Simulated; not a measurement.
Computed results, one entry a study.

```json
{"subject": "Slab bands of Cu(111)-(√3×√3)R30°-Sn surface alloy", "lattice_ang": [[4.4213, -0.0, 0.0], [2.2107, 3.829, 0.0], [0.0, 0.0, 26.9369]], "atoms": [["Cu", 0.0, 0.3333, 0.3341], ["Cu", 0.3333, 0.6667, 0.3341], ["Cu", 0.6667, 0.0, 0.3341], ["Cu", 0.0, 0.0, 0.4115], ["Cu", 0.3333, 0.3333, 0.4115], ["Cu", 0.6667, 0.6667, 0.4115], ["Cu", 0.0006, 0.6667, 0.4894], ["Cu", 0.3327, 0.0006, 0.4894], ["Cu", 0.6667, 0.3327, 0.4894], ["Cu", 0.9979, 0.3354, 0.5672], ["Cu", 0.3354, 0.6667, 0.5672], ["Cu", 0.6667, 0.9979, 0.5672], ["Cu", 0.0, 0.0, 0.645], ["Cu", 0.3333, 0.3333, 0.645], ["Sn", 0.6667, 0.6667, 0.6694]], "method": "plane-wave DFT, PBE, built-in PAW (and 2 further levels or steps)", "program": "unnamed code", "settings_of_one_run": "cutoff 420 eV, 12×12×1 k-mesh, Fermi-Dirac occupations, smearing width 0.05 eV, surface Cu(111)-(√3×√3)R30°-Sn surface alloy, PAW set soft 2", "cost": "5 runs, 1.6 h in all on 4 threads of Arm Neoverse V2, shared host (the runs of this entry)", "notes": "The program’s warnings: xc potential rough in thin density. The in-plane lattice is held at a typed value, so part of the relaxation answers the strain against the functional’s own lattice constant. Image-potential states are missing at this level, since the potential falls off too fast in the vacuum.", "results": {"work_function_upper_face": "4.19 eV", "work_function_lower_face": "4.84 eV", "largest_split_over_2k_that_stays_linear_in_k": "0.177 eV Å"}}
```

[Logs are printed without paths, hosts, clocks, repeated set-up lines and the standing remarks that a program may print on its own settings, such as how far it seeks lower states.]

[Hosts, paths, dates, database ids (printed as entryN), source tags and the programs' standing remarks are cut or masked in the printed files.]

[Maps of the electrostatic potential energy from the program leave out the sawtooth potential of an applied field or a dipole correction, so their vacuum need not be flat; planar profiles and work functions include it.]
